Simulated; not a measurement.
# KCaF3 (model cell, started as cubic perovskite with Ca in the octahedra): a soft mode frozen in, part 3 of 3

Aim: this structure of KCaF3 (model cell, started as cubic perovskite with Ca in the octahedra) is to be tested for unstable modes, and one is followed downhill.

DFT LDA, scalar-relativistic, plane waves, PAW.

So far. Step 4 (The mode frozen in, largest atomic shift 0.6 Å): The run ends at a pressure of -2.12 GPa, with forces up to 0.095 eV/Å. Step 5 (Energy along the mode, all amplitudes (two of the runs …): The lowest of the steps tried is the last one, at 0.6 Å, 24.0 meV/atom below the parent; the bottom of the well need not coincide with a step.

The structure was built from a prototype and need not be the compound's stable phase.

### 6. Relaxation from the frozen mode (continued)

Valence density in the ac plane of the conventional cell at fractional y = 0.000, with atoms of K and Ca and F within 0.2 Å of it. It is the smooth field of the valence electrons, not physical close to the nuclei.

Values in units of 1e0 e/Å³, 24 rows by 16 columns, each cell a mean:
```
5.2 2.0 0.4 0.1 0.1 0.3 1.3 2.7 3.1 2.0 0.6 0.1 0.1 0.2 0.9 3.9
0.8 0.4 0.1 0.1 0.0 0.1 0.1 0.3 0.3 0.2 0.1 0.1 0.0 0.1 0.3 0.6
5.2 3.0 0.7 0.2 0.1 0.1 0.1 0.1 0.1 0.1 0.1 0.1 0.1 0.3 1.8 4.5
4.0 2.2 0.6 0.1 0.1 0.1 0.1 0.1 0.1 0.1 0.1 0.1 0.1 0.3 1.3 3.4
0.6 0.4 0.1 0.0 0.0 0.1 0.2 0.5 0.6 0.4 0.1 0.1 0.0 0.1 0.2 0.5
7.8 2.9 0.5 0.1 0.1 0.4 1.7 3.4 3.7 2.5 0.8 0.1 0.1 0.2 1.3 5.8
5.2 2.0 0.4 0.1 0.1 0.3 1.3 2.7 3.1 2.0 0.6 0.1 0.1 0.2 0.9 3.9
0.8 0.4 0.1 0.1 0.0 0.1 0.1 0.3 0.3 0.2 0.1 0.1 0.0 0.1 0.3 0.6
5.2 3.0 0.7 0.2 0.1 0.1 0.1 0.1 0.1 0.1 0.1 0.1 0.1 0.3 1.8 4.5
4.0 2.2 0.6 0.1 0.1 0.1 0.1 0.1 0.1 0.1 0.1 0.1 0.1 0.3 1.3 3.4
0.6 0.4 0.1 0.0 0.0 0.1 0.2 0.5 0.6 0.4 0.1 0.1 0.0 0.1 0.2 0.5
7.8 2.9 0.5 0.1 0.1 0.4 1.7 3.4 3.7 2.5 0.8 0.1 0.1 0.2 1.3 5.8
5.2 2.0 0.4 0.1 0.1 0.3 1.3 2.7 3.1 2.0 0.6 0.1 0.1 0.2 0.9 3.9
0.8 0.4 0.1 0.1 0.0 0.1 0.1 0.3 0.3 0.2 0.1 0.1 0.0 0.1 0.3 0.6
5.2 3.0 0.7 0.2 0.1 0.1 0.1 0.1 0.1 0.1 0.1 0.1 0.1 0.3 1.8 4.5
4.0 2.2 0.6 0.1 0.1 0.1 0.1 0.1 0.1 0.1 0.1 0.1 0.1 0.3 1.3 3.4
0.6 0.4 0.1 0.0 0.0 0.1 0.2 0.5 0.6 0.4 0.1 0.1 0.0 0.1 0.2 0.5
7.8 2.9 0.5 0.1 0.1 0.4 1.7 3.4 3.7 2.5 0.8 0.1 0.1 0.2 1.3 5.8
5.2 2.0 0.4 0.1 0.1 0.3 1.3 2.7 3.1 2.0 0.6 0.1 0.1 0.2 0.9 3.9
0.8 0.4 0.1 0.1 0.0 0.1 0.1 0.3 0.3 0.2 0.1 0.1 0.0 0.1 0.3 0.6
5.2 3.0 0.7 0.2 0.1 0.1 0.1 0.1 0.1 0.1 0.1 0.1 0.1 0.3 1.8 4.5
4.0 2.2 0.6 0.1 0.1 0.1 0.1 0.1 0.1 0.1 0.1 0.1 0.1 0.3 1.3 3.4
0.6 0.4 0.1 0.0 0.0 0.1 0.2 0.5 0.6 0.4 0.1 0.1 0.0 0.1 0.2 0.5
7.8 2.9 0.5 0.1 0.1 0.4 1.7 3.4 3.7 2.5 0.8 0.1 0.1 0.2 1.3 5.8
```
Columns run along a (5.9 Å), rows up along c (17.5 Å), edges of the conventional cell, whose origin can differ from the input's. Atoms in or near the plane, at fractional coordinates: K at (0.50, 0.00), K at (0.50, 0.50), K at (0.50, 0.25), K at (0.50, 0.75), Ca at (0.00, 0.63), Ca at (0.00, 0.13), Ca at (0.00, 0.87), Ca at (0.00, 0.37), F at (0.00, 0.75), F at (0.00, 0.25), F at (0.00, 0.00), F at (0.00, 0.50).

Electrostatic potential energy in the ac plane of the conventional cell at fractional y = 0.000, with atoms of K and Ca and F within 0.2 Å of it. With pseudopotentials it is smooth inside the atoms' cores, unlike the true potential.

Values in eV, 24 rows by 16 columns, each cell a mean:
```
-24  -9   8   9   7   2 -14 -31 -34 -23  -4   6   8   9   1 -19
 -5   0   5   7   8   8   6   4   3   5   7   8   8   6   2  -3
-44 -33  -8   4   8  10  10  10  10  10  10   9   7  -1 -22 -42
-38 -26  -5   5   8   9  10  10  10  10   9   9   7   1 -16 -35
 -1   3   6   8   8   7   4  -2  -3   1   6   8   8   7   5   1
-34 -16   7   9   7   0 -19 -37 -41 -29  -7   5   8   9  -3 -29
-24  -9   8   9   7   2 -14 -31 -34 -23  -4   6   8   9   1 -20
 -5   0   5   7   8   8   6   4   3   5   7   8   8   6   2  -3
-44 -33  -9   4   8   9  10  10  10  10  10   9   7  -1 -22 -42
-38 -26  -5   5   8  10  10  10  10  10  10   9   7   1 -16 -35
 -1   3   6   8   8   7   4  -2  -3   1   6   8   8   7   5   1
-33 -16   7   9   7   0 -19 -38 -41 -29  -7   5   8   9  -3 -29
-24  -9   8   9   7   2 -14 -31 -34 -23  -4   6   8   9   1 -19
 -5   0   5   7   8   8   6   4   3   5   7   8   8   6   2  -3
-44 -33  -8   4   8   9  10  10  10  10  10   9   7  -1 -22 -42
-38 -26  -5   5   8   9  10  10  10  10  10   9   7   1 -16 -35
 -1   3   6   8   8   7   4  -2  -3   1   6   8   8   7   5   1
-34 -16   7   9   7   0 -19 -37 -41 -29  -7   5   8   9  -3 -29
-24  -9   8   9   7   2 -14 -31 -34 -23  -4   6   8   9   1 -20
 -5   0   5   7   8   8   6   4   3   5   7   8   8   6   2  -3
-44 -33  -9   4   8   9  10  10  10  10  10   9   7  -1 -22 -42
-38 -26  -5   5   8   9  10  10  10  10  10   9   7   1 -16 -35
 -1   3   6   8   8   7   4  -2  -3   1   6   8   8   7   5   1
-33 -16   7   9   7   0 -19 -37 -41 -29  -7   5   8   9  -3 -29
```
Columns run along a (5.9 Å; values clipped at the 3rd and 97th percentile), rows up along c (17.5 Å), edges of the conventional cell, whose origin can differ from the input's. Atoms in or near the plane, at fractional coordinates: K at (0.50, 0.00), K at (0.50, 0.50), K at (0.50, 0.25), K at (0.50, 0.75), Ca at (0.00, 0.63), Ca at (0.00, 0.13), Ca at (0.00, 0.87), Ca at (0.00, 0.37), F at (0.00, 0.75), F at (0.00, 0.25), F at (0.00, 0.00), F at (0.00, 0.50).

ELF in the ac plane of the conventional cell at fractional y = 0.000, with atoms of K and Ca and F within 0.2 Å of it. It is the smooth field of the valence electrons, not physical close to the nuclei.

Ten even steps from '0' (0.02) to '9' (0.84), each cell a mean:
```
8861059999710478
4310001332100024
9950232001331289
9840231001220279
4310003564200023
8971069989820488
8861059999710478
4310001332000024
9950242001331289
9840231001220279
4310003564200024
7971069989820488
8861059999710478
4310001332000024
9950242001331289
9840231001220279
4310003564200023
8971069989820488
8861059999710478
4310001332000024
9950242001331289
9840231001220279
4310013564200024
7971069989820488
```
Columns run along a (5.9 Å), rows up along c (17.5 Å), edges of the conventional cell, whose origin can differ from the input's. Atoms in or near the plane, at fractional coordinates: K at (0.50, 0.00), K at (0.50, 0.50), K at (0.50, 0.25), K at (0.50, 0.75), Ca at (0.00, 0.63), Ca at (0.00, 0.13), Ca at (0.00, 0.87), Ca at (0.00, 0.37), F at (0.00, 0.75), F at (0.00, 0.25), F at (0.00, 0.00), F at (0.00, 0.50).

The distorted start has space group I4/mcm; the relaxation ends in I4/mcm.

### 7. Results

| Property | Result |
| --- | --- |
| unstable mode of the parent | q = (0.25, -0.5, -0.5), 112i cm⁻¹ |
| depth at the lowest point sampled | 24.0 meV/atom |
| largest atomic shift at that point | 0.6 Å |
| space group reached (within 0.01 Å) | I4/mcm |
| energy gained over the parent (first relaxation, on the mesh of the frozen mode) | 32.9 meV/atom |
| volume per atom, phase reached | 15.4 Å³ |
| gap on the k-mesh, phase reached | 6.65 eV |

Along this mode the structure falls into I4/mcm, 32.9 meV/atom below the parent. At the parent's cell the well is 24.02 meV/atom deep on the steps tried, with its lowest point at a shift of 0.6 Å. That is the last step tried, so the steps alone don't bracket the bottom of the well. Relaxing atoms and cell changes the gain by +8.88 meV/atom against the lowest step (energies at zero smearing). The modes of the phase reached were not computed on this path. Of the 5 patterns followed to their end from this parent, this one ends 4.10 meV/atom above the lowest, Imma. Another end point lies within 1 meV/atom; how such a difference moves with mesh and cutoff was not tested. Each path keeps the symmetry of its pattern, so a lower phase may lie along a pattern not tried. The starting cell was built on a prototype and not taken from a measurement, so the phase need not exist.

Wall times in the study that this comes from, which may hold more runs than are used here (LDA, KCaF3, cutoff 420 eV), all on 4 threads of Arm Neoverse V1, shared host:

| run | atoms | k-mesh | q-mesh | runs | wall time |
| --- | --- | --- | --- | --- | --- |
| SCF | 5 | 4×4×4 | – | 1 | 1 s |
| cell relaxation | 5 | 4×4×4 to 8×8×8 | – | 3 | 2.1 to 3.3 s each |
| DFPT phonons | 5 | 8×8×8 | various | 2 | 54 s to 12 min each |
| SCF | 10 | 6×4×4 to 6×6×6 | – | 32 | 2.1 to 5.8 s each |
| cell relaxation | 10 | 4×4×4 to 6×6×6 | – | 8 | 6.7 to 53 s each |
| DFPT phonons | 10 | 4×4×4 to 6×6×6 | – | 4 | 1.7 to 9.4 min each |
| SCF | 20 | 4×4×4 | – | 8 | 6.9 to 9.7 s each |
| cell relaxation | 20 | 4×4×4 | – | 1 | 85 s |

[Logs are printed without paths, hosts, clocks, repeated set-up lines and the standing remarks that a program may print on its own settings, such as how far it seeks lower states.]

[Hosts, paths, dates, database ids (printed as entryN), source tags and the programs' standing remarks are cut or masked in the printed files.]
